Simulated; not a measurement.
# 1T-SbSI monolayer in a perpendicular field

Aim: how the 1T-SbSI monolayer screens a field along its normal, and what the field does to its bands. A positive field points along +c.

Main program and level: unnamed code; plane-wave DFT, PBE-D3(BJ), built-in PAW, in the first sound run; inputs show where later runs differ.

This is a report of a sequence of runs, with most program output left out.

### Step 1. The structure

The cell holds 3 atoms: 1 I, 1 Sb and 1 S. Cell: a = 4.137 Å, b = 4.137 Å, c = 20.872 Å, α = 90.0°, β = 90.0°, γ = 120.0°. Vacuum lies along c.

### Step 2. Relaxing the slab

The starting cell is a guess, so the in-plane lattice and the atoms are relaxed first, with the slab cut off from its images along the normal. The program lengthens the vector along the normal by itself, so c and the volume that it reports differ from the typed ones.

File input.yaml:

```yaml
crystal:
  lattice:
    - [4.137, 0.0, 0.0]
    - [-2.0685, 3.5827470955, 0.0]
    - [0.0, 0.0, 20.8719264494]
  atoms:
    - { symbol: I, position: [0.6666666667, 0.3333333333, 0.4312012129] }
    - { symbol: Sb, position: [0.0, 0.0, 0.51725474] }
    - { symbol: S, position: [0.3333333333, 0.6666666667, 0.5687987871] }
  periodic: [true, true, false]
kpoints:
  mp_grid: { grid: [12, 12, 1] }
hamiltonian:
  xc: pbe
  dispersion: d3bj
scf:
  occupations: { method: fermi_dirac, width: 0.05 }
  convergence: { dr2_threshold: 1.0e-09 }
relax:
  f_tol: 0.004
  max_steps: 90
  cell: {}
output:
  write_potential: true
  write_density: true
  volumetric_format: npy
```

Launch:

```bash
$ dft run input.yaml --threads 4 --pin off --max-ram 6144MiB --backend cpu --events-out ev --progress --plain --runs-dir out
```

Wall time 40 s (4 threads of Arm Neoverse V2, shared host); peak memory 0.77 GiB.

The steps of the relaxation:

| step | energy less that of the first step (eV) | largest force component (eV/Å) | volume (Å³) |
| --- | --- | --- | --- |
| 1 | 0.0000 | 1.8170 | 437.89 |
| 2 | -0.3284 | 0.5019 | 439.96 |
| 3 | -0.3903 | 0.2042 | 425.57 |
| 4 | -0.3990 | 0.0715 | 418.76 |
| 5 | -0.4006 | 0.0323 | 415.04 |
| 6 | -0.4007 | 0.0051 | 414.47 |
| 7 | -0.4007 | 0.0022 | 414.49 |
| 8* | -0.4000 | 0.0023 | 414.49 |

Relaxation steps marked * repeat the geometry before them on a plane-wave basis chosen anew for their cell, so energy and pressure can jump there.

Forces are held to the 6 operations that the run works with; a distortion that breaks them can't arise in this run.

```csv
cell as run,before,after,change
a (Å),4.137,4.025,-2.7 %
b (Å),4.137,4.025,-2.7 %
```

The atoms that moved most (Å, along periodic axes as changes of fractional coordinates times the final cell, across vacuum about the mean position):

```csv
atom,dx,dy,dz,length
I1,0.000,0.000,-0.320,0.320
S3,0.000,0.000,0.288,0.288
Sb2,0.000,0.000,0.032,0.032
```

Final coordinates:

```cif
data_structure
_symmetry_space_group_name_H-M 'P 1'
_symmetry_Int_Tables_number 1
_cell_length_a 4.0249
_cell_length_b 4.0249
_cell_length_c 29.5439
_cell_angle_alpha 90.000
_cell_angle_beta 90.000
_cell_angle_gamma 120.000
_cell_volume 414.49
loop_
_atom_site_label
_atom_site_type_symbol
_atom_site_fract_x
_atom_site_fract_y
_atom_site_fract_z
_atom_site_occupancy
I1 I 0.66667 0.33333 0.29381 1
Sb2 Sb 0.00000 0.00000 0.36650 1
S3 S 0.33333 0.66667 0.41158 1
```

The lattice constant a goes from 4.137 to 4.025 Å.

### Step 3. Atoms held, field 0

A sawtooth potential applies the field, turning back in the middle of the vacuum. With the dipole correction the typed value is the field outside the slab. The induced dipole is small, so the SCF threshold is tight.

The cell differs from the one that the last finished run ended in (c 29.544 → 21.479 Å).

File input.yaml:

```yaml
crystal:
  lattice:
    - [4.0249095165, 0.0, 0.0]
    - [-2.0124547582, 3.4856738892, 0.0]
    - [0.0, 0.0, 21.4793877048]
  atoms:
    - { symbol: I, position: [0.6666666667, 0.3333333333, 0.4190063573] }
    - { symbol: Sb, position: [0.0, 0.0, 0.5189887392] }
    - { symbol: S, position: [0.3333333333, 0.6666666667, 0.5809936427] }
kpoints:
  mp_grid: { grid: [12, 12, 1] }
  band_path:
    path: [[0, 0, 0], [0.5, 0, 0], [0.33333333, 0.33333333, 0], [0, 0, 0]]
    npoints: 16
hamiltonian:
  xc: pbe
  dispersion: d3bj
scf:
  occupations: { method: fermi_dirac, width: 0.02585 }
  convergence: { dr2_threshold: 1.0e-10 }
efield:
  axis: 3
  dipole_correction: true
  ramp_position: 0.97
  ramp_width: 0.06
  amplitude: 0
output:
  dos: { projected: true, e_range: [-6, 5] }
  bader: true
  write_potential: true
  write_density: true
  volumetric_format: npy
  elf: true
```

Wall time 11 s (4 threads); peak memory 0.61 GiB; 43 s of CPU time.

Numbers from this step:

* gap on the k-mesh: 1.647 eV
* dipole along the normal: -0.03280 e·Å
* gap along the path: 1.601 eV
* smallest direct gap along the path: 1.872 eV
* step between the vacuum levels: 0.4231 eV
* ionisation energy, upper face: 6.015 eV
* electron affinity, upper face: 4.414 eV
* ionisation energy, lower face: 5.592 eV
* gap, the smaller of path and mesh: 1.601 eV

Running mean over a fixed 2.5 Å (it still follows the layers) of the planar mean; the ramp of the sawtooth is left out. Electron's electrostatic potential energy less the Fermi level against z:

| z (Å) | electron's electrostatic potential energy less the Fermi level (eV) |
| --- | --- |
| 2.98 | 4.78 |
| 3.43 | 4.78 |
| 3.88 | 4.78 |
| 4.18 | 4.78 |
| 4.62 | 4.78 |
| 5.07 | 4.77 |
| 5.52 | 4.77 |
| 5.97 | 4.74 |
| 6.26 | 4.69 |
| 6.71 | 4.43 |
| 7.16 | 3.59 |
| 7.61 | 2.44 |
| 8.05 | 1.30 |
| 8.50 | 0.0733 |
| 8.80 | -0.566 |
| 9.25 | -1.49 |
| 9.70 | -2.40 |
| 10.14 | -3.22 |
| 10.59 | -4.03 |
| 10.89 | -4.48 |
| 11.34 | -5.12 |
| 11.78 | -5.24 |
| 12.23 | -3.97 |
| 12.68 | -2.05 |
| 12.98 | -0.729 |
| 13.42 | 1.28 |
| 13.87 | 3.10 |
| 14.32 | 4.47 |
| 14.77 | 5.02 |
| 15.21 | 5.15 |
| 15.51 | 5.18 |
| 15.96 | 5.19 |
| 16.41 | 5.20 |
| 16.86 | 5.20 |
| 17.30 | 5.20 |
| 17.60 | 5.20 |
| 18.05 | 5.20 |
| 18.50 | 5.20 |

The density of states has structure finer than the step of the table below, so its rows give means over 0.25 eV, whole bins alone (the curve runs from -6 to 2.77 eV). Peaks (eV: height): -5.260: 9.01, -3.740: 6.25, -2.720: 6.57, -2.470: 9.86, -0.870: 6.85, 2.380: 7.83, 2.710: 16.9.

Density of states against energy, zero at the Fermi level of the run, which the smearing sets inside the gap; means over each step:

```csv
energy (eV),density of states (states/eV a cell)
-5.75,0
-5.50,0.00494
-5.25,3.45
-5.00,1.60
-4.75,2.41
-4.50,2.21
-4.25,2.01
-4.00,2.40
-3.75,3.93
-3.50,2.16
-3.25,1.53
-3.00,1.19
-2.75,3.58
-2.50,5.81
-2.25,2.53
-2.00,2.62
-1.75,2.23
-1.50,2.46
-1.25,2.91
-1.00,2.66
-0.75,0.501
-0.50,0
-0.25,0
0.00,0
0.25,0
0.50,0
0.75,0.0497
1.00,1.12
1.25,2.32
1.50,2.31
1.75,2.10
2.00,2.46
2.25,4.10
2.50,5.11
```

Projected DOS per atom over height of the atomic layer and energy from the Fermi level. Layers: I Sb S from below.

Values in states/eV, 22 rows by 3 columns, each cell a mean:
```
0.61 2.57 1.50
0.49 2.26 1.07
0.30 1.35 0.47
0.40 1.44 0.43
0.21 0.72 0.14
0.00 0.00 0.00
0.00 0.00 0.00
0.00 0.00 0.00
0.01 0.00 0.01
0.77 0.47 1.12
1.35 0.44 0.93
1.63 0.15 0.53
1.71 0.07 0.76
3.08 0.25 2.02
0.49 0.25 0.61
0.62 0.46 0.79
1.04 0.95 1.30
0.51 0.74 0.86
0.71 0.94 0.88
0.45 0.69 0.59
0.38 0.58 0.46
0.00 0.00 0.00
```
Columns: height of the atomic layer (Å) from 9 to 12.5 (not evenly spaced); rows upwards: energy from the Fermi level (eV) from -5.96 to 2.77.

The electronic bands at the labelled points (eV, zero at the Fermi level of the run, which the smearing sets inside the gap):

| point | band 16 | band 17 | band 18 | band 19 | band 20 | band 21 | band 22 | band 23 |
| --- | --- | --- | --- | --- | --- | --- | --- | --- |
| Γ | -2.80 | -1.51 | -1.38 | -1.38 | 0.79 | 1.49 | 1.49 | 4.29 |
| halfway | -3.29 | -2.47 | -1.64 | -1.09 | 1.13 | 2.21 | 2.44 | 4.65 |
| M | -3.84 | -2.57 | -1.91 | -1.81 | 1.22 | 2.59 | 2.69 | 4.12 |
| halfway | -3.81 | -2.51 | -2.49 | -1.33 | 1.91 | 2.37 | 2.71 | 4.93 |
| K | -4.39 | -2.55 | -2.53 | -1.28 | 2.33 | 2.42 | 2.85 | 6.28 |
| halfway | -3.03 | -2.62 | -2.03 | -0.88 | 1.51 | 2.14 | 2.43 | 5.01 |
| Γ | -2.80 | -1.51 | -1.38 | -1.38 | 0.79 | 1.49 | 1.49 | 4.29 |

Valence density in the ca plane at fractional y = 0.000, with atoms of Sb within 0.2 Å of it. It is the smooth field of the valence electrons, not physical close to the nuclei.

Ten steps, logarithmic in the rise over the least value, from '0' (0 e/Å³) to '9' (19 e/Å³), each cell a mean:
```
00000000000000000000012479842100000000000000
00000000000000000000011345531100000000000000
00000000000000000011111122221100000000000000
00000000000000000111111111111110000000000000
00000000000000000122211000111110000000000000
00000000000000000122211000111110000000000000
00000000000000000112211101111110000000000000
00000000000000000011111112211100000000000000
00000000000000000000111234321100000000000000
00000000000000000000012367642100000000000000
00000000000000000000012489852100000000000000
```
Columns run along c (16.0 Å, from fractional 0.10 to 0.84 of the cell), rows up along a (4.0 Å). Atoms in or near the plane, at fractional coordinates: Sb at (0.52, 0.00).

ELF in the ca plane at fractional y = 0.000, with atoms of Sb within 0.2 Å of it. It is the smooth field of the valence electrons, not physical close to the nuclei.

Values, 6 rows by 16 columns, each cell a mean:
```
0.00 0.00 0.00 0.01 0.06 0.11 0.35 0.12 0.29 0.07 0.01 0.00 0.00 0.00 0.00 0.00
0.00 0.00 0.01 0.10 0.45 0.52 0.33 0.34 0.38 0.30 0.08 0.00 0.00 0.00 0.00 0.00
0.00 0.00 0.02 0.25 0.71 0.73 0.37 0.18 0.59 0.64 0.24 0.02 0.00 0.00 0.00 0.00
0.00 0.00 0.01 0.22 0.68 0.72 0.35 0.22 0.54 0.58 0.20 0.01 0.00 0.00 0.00 0.00
0.00 0.00 0.00 0.06 0.31 0.37 0.34 0.33 0.33 0.19 0.04 0.00 0.00 0.00 0.00 0.00
0.00 0.00 0.00 0.01 0.03 0.07 0.35 0.05 0.29 0.06 0.00 0.00 0.00 0.00 0.00 0.00
```
Columns run along c (16.0 Å, from fractional 0.18 to 0.92 of the cell), rows up along a (4.0 Å). Atoms in or near the plane, at fractional coordinates: Sb at (0.52, 0.00).

Electrostatic potential energy in the ca plane at fractional y = 0.000, with atoms of Sb within 0.2 Å of it. With pseudopotentials it is smooth inside the atoms' cores, unlike the true potential.

Ten even steps from '0' (-27 eV) to '9' (4 eV), each cell a mean:
```
99999999999999999999985000004799999999999999
99999999999999999999987300026899999999999999
99999999999999999999888643467899999999999999
99999999999999999988888877788899999999999999
99999999999999999877788988888889999999999999
99999999999999999876788999888889999999999999
99999999999999999887788888888899999999999999
99999999999999999988888765678899999999999999
99999999999999999999987520147899999999999999
99999999999999999999986100005899999999999999
99999999999999999999985000003799999999999999
```
Columns run along c (16.0 Å, from fractional 0.10 to 0.84 of the cell; values clipped at the 3rd and 97th percentile), rows up along a (4.0 Å). Atoms in or near the plane, at fractional coordinates: Sb at (0.52, 0.00).

The gap is 1.60 eV, with the valence edge 6.02 eV and the conduction edge 4.41 eV under the upper vacuum level. Spin-orbit coupling, left out in this run, matters for the bands of elements this heavy.

### Step 4. Single point, field 0.1 V/Å

Changes to input.yaml since step 3:

```diff
@@ -25,6 +25,4 @@
   ramp_width: 0.06
-  amplitude: 0
+  amplitude: 0.1
 output:
-  dos: { projected: true, e_range: [-6, 5] }
-  bader: true
   write_potential: true
@@ -32,2 +30 @@
   volumetric_format: npy
-  elf: true
```

The job ended after 8.2 s (4 threads; peak memory 0.57 GiB).

The dipole is 0.00995 e·Å, 0.0428 e·Å from its value without field, and the gap 1.593 eV.

### Step 5. Atoms held, field -0.1 V/Å

Changes to input.yaml since step 4:

```diff
@@ -25,3 +25,3 @@
   ramp_width: 0.06
-  amplitude: 0.1
+  amplitude: -0.1
 output:
```

Elapsed: 7.7 s, on 4 threads; peak memory 0.57 GiB.

The dipole is -0.0756 e·Å, -0.0427 e·Å from its value without field, and the gap 1.608 eV.

### Step 6. Single point, field 0.2 V/Å

Changes to input.yaml since step 5:

```diff
@@ -25,3 +25,3 @@
   ramp_width: 0.06
-  amplitude: -0.1
+  amplitude: 0.2
 output:
```

Run time: 8.1 s. Hardware: 4 threads; peak memory 0.57 GiB; 31 s of CPU time.

The dipole is 0.0527 e·Å, 0.0855 e·Å from its value without field, and the gap 1.585 eV.

### Step 7. Single point, field -0.2 V/Å

Changes to input.yaml since step 6:

```diff
@@ -25,3 +25,3 @@
   ramp_width: 0.06
-  amplitude: 0.2
+  amplitude: -0.2
 output:
```

Elapsed: 7.8 s, on 4 threads; peak memory 0.57 GiB.

The dipole is -0.118 e·Å, -0.0855 e·Å from its value without field, and the gap 1.615 eV.

### Step 8. Atoms held, field 0.35 V/Å

Changes to input.yaml since step 7:

```diff
@@ -25,4 +25,6 @@
   ramp_width: 0.06
-  amplitude: -0.2
+  amplitude: 0.35
 output:
+  dos: { projected: true, e_range: [-6, 5] }
+  bader: true
   write_potential: true
@@ -30 +32,2 @@
   volumetric_format: npy
+  elf: true
```

Run time: 12 s. Hardware: 4 threads; peak memory 0.6 GiB.

The dipole is 0.117 e·Å, 0.150 e·Å from its value without field, and the gap 1.573 eV.

### Step 9. Response, atoms held

This step: plane-wave DFT, PBE-D3(BJ), built-in PAW; response to a field along the normal, atoms held.

The dipoles give the slope, and the difference of two potentials shows where the field is screened.

Numbers from this step:

```yaml
equivalent_conductor_thickness_p_eps_0ae: 5.514 Å
distance_between_the_outer_atoms: 3.479 Å
```

Table of dipole of the cell by applied field:

| applied field (V/Å) | dipole of the cell (e·Å) |
| --- | --- |
| -0.200 | -0.118 |
| -0.100 | -0.0756 |
| 0.000 | -0.0328 |
| 0.100 | 0.00995 |
| 0.200 | 0.0527 |
| 0.350 | 0.117 |

Local field over the applied field, running mean. From the potentials at -0.1 and 0.1 V/Å; running mean over 2.5 Å. Table of local field over applied field by z:

z (Å), local field over applied field and a bar:
```
      4.5      0.999 ##############################
      5.0      0.995 ##############################
      5.5      0.986 ##############################
      6.0      0.961 #############################
      6.5      0.898 ###########################
      7.0      0.778 #######################
      7.5      0.612 ##################
      8.0      0.432 ############
      8.5      0.262 #######
      9.0      0.131 ###
      9.5      0.064 #
     10.0      0.042 
     10.5      0.033 
     11.0      0.034 
     11.5      0.056 #
     12.0      0.105 ##
     12.5      0.207 #####
     13.0      0.366 ##########
     13.5      0.546 ################
     14.0      0.713 #####################
     14.5      0.851 #########################
     15.0      0.937 ############################
     15.5      0.977 #############################
     16.0      0.992 ##############################
     16.5      0.997 ##############################
     17.0      0.999 ##############################
```

Electrons, planar mean, per unit field. The induced electron density by z:

| z (Å) | induced electron density (e/Å³ per V/Å) |
| --- | --- |
| 4.03 | 1.7e-6 |
| 4.33 | 3.6e-6 |
| 4.77 | 1.1e-5 |
| 5.07 | 2.2e-5 |
| 5.52 | 6.2e-5 |
| 5.82 | 1.2e-4 |
| 6.26 | 3.2e-4 |
| 6.56 | 5.8e-4 |
| 6.86 | 0.00103 |
| 7.31 | 0.00219 |
| 7.61 | 0.00314 |
| 8.05 | 0.00346 |
| 8.35 | 0.00218 |
| 8.80 | 0.00117 |
| 9.10 | 3.4e-4 |
| 9.40 | 8.7e-5 |
| 9.84 | -1.5e-4 |
| 10.14 | -4.5e-4 |
| 10.59 | -1.4e-4 |
| 10.89 | 2.2e-4 |
| 11.34 | 7.0e-4 |
| 11.63 | 1.4e-4 |
| 12.08 | -0.00115 |
| 12.38 | -0.00133 |
| 12.68 | -0.00148 |
| 13.13 | -0.00289 |
| 13.42 | -0.00331 |
| 13.87 | -0.00231 |
| 14.17 | -0.00147 |
| 14.62 | -6.5e-4 |
| 14.92 | -3.6e-4 |
| 15.21 | -1.9e-4 |
| 15.66 | -7.2e-5 |
| 15.96 | -3.6e-5 |
| 16.41 | -1.3e-5 |
| 16.71 | -6.2e-6 |
| 17.15 | -2.1e-6 |
| 17.45 | -1.0e-6 |

The smaller of the gaps on the path and on the k-mesh, counted as 0 under 0.03 eV. Gap against applied field:

```
applied field (V/Å)  gap (eV)
             -0.200      1.61
             -0.100      1.61
              0.000      1.60
              0.100      1.59
              0.200      1.59
              0.350      1.57
```

By hand: between -0.1 and 0.1 V/Å the dipole changes by 0.08550 e·Å, a slope of 0.4275 e·Å²/V. A perfect conductor of thickness t has p = ε₀AEt, so t = 180.95 × 0.4275 / 14.030 = 5.51 Å (e/ε₀ = 180.95 V·Å, A in Å²).

The induced dipole is that of a conductor 5.51 Å thick.

### Step 10. Field on, atoms free, field 0.1 V/Å

This step: plane-wave DFT, PBE-D3(BJ), built-in PAW.

Now the atoms may follow the field. A weak field makes forces of meV/Å to tens of meV/Å, so the force tolerance is set well below the usual one.

input.yaml, the sections that differ from step 8:

```yaml
kpoints:
  mp_grid: { grid: [12, 12, 1] }
efield:
  axis: 3
  dipole_correction: true
  ramp_position: 0.97
  ramp_width: 0.06
  amplitude: 0.1
relax:
  f_tol: 0.001
  max_steps: 60
output:
  write_potential: true
  write_density: true
  volumetric_format: npy
# crystal, hamiltonian, scf: as in step 8
```

It took 9.1 s on 4 threads; peak memory 0.57 GiB.

Hardly anything moved in the relaxation; the energy changed by under 0.2 meV an atom.

Numbers from this step:

```
gap on the k-mesh       : 1.642 eV
dipole along the normal : 0.01074 e·Å
```

The relaxation took 3 steps and lowered the energy by 3.7e-5 eV; the largest force on the free atoms ends at 1.7e-4 eV/Å.

The dipole is 0.0107 e·Å, 0.0435 e·Å from its value without field, and the gap on the mesh 1.642 eV.

### Step 11. Relaxing in the field, field -0.1 V/Å

The opposite sign, again from the field-free geometry; the difference of the two cancels what relaxes without a field.

Changes to input.yaml since step 10:

```diff
@@ -22,3 +22,3 @@
   ramp_width: 0.06
-  amplitude: 0.1
+  amplitude: -0.1
 relax:
```

Elapsed: 9.2 s, on 4 threads; peak memory 0.57 GiB.

No atom moved by 0.005 Å in the relaxation.

Numbers from this step:

```
gap on the k-mesh       : 1.651 eV
dipole along the normal : -0.07644 e·Å
```

The relaxation took 3 steps and lowered the energy by 4.8e-5 eV; the largest force on the free atoms ends at 2.5e-4 eV/Å.

The dipole is -0.0764 e·Å, -0.0436 e·Å from its value without field, and the gap on the mesh 1.651 eV.

(Part 1 of 2 ends here.)

[Logs are printed without paths, hosts, clocks, repeated set-up lines and the standing remarks that a program may print on its own settings, such as how far it seeks lower states.]

[Hosts, paths, dates, database ids (printed as entryN), source tags and the programs' standing remarks are cut or masked in the printed files.]

[Maps of the electrostatic potential energy from the program leave out the sawtooth potential of an applied field or a dipole correction, so their vacuum need not be flat; planar profiles and work functions include it.]

[The density of states shown here was stored with 400 of the rows of the run's finer table, so its peaks can read low, often by over a quarter, or be missed, and its means over a window can be off by a tenth or more.]
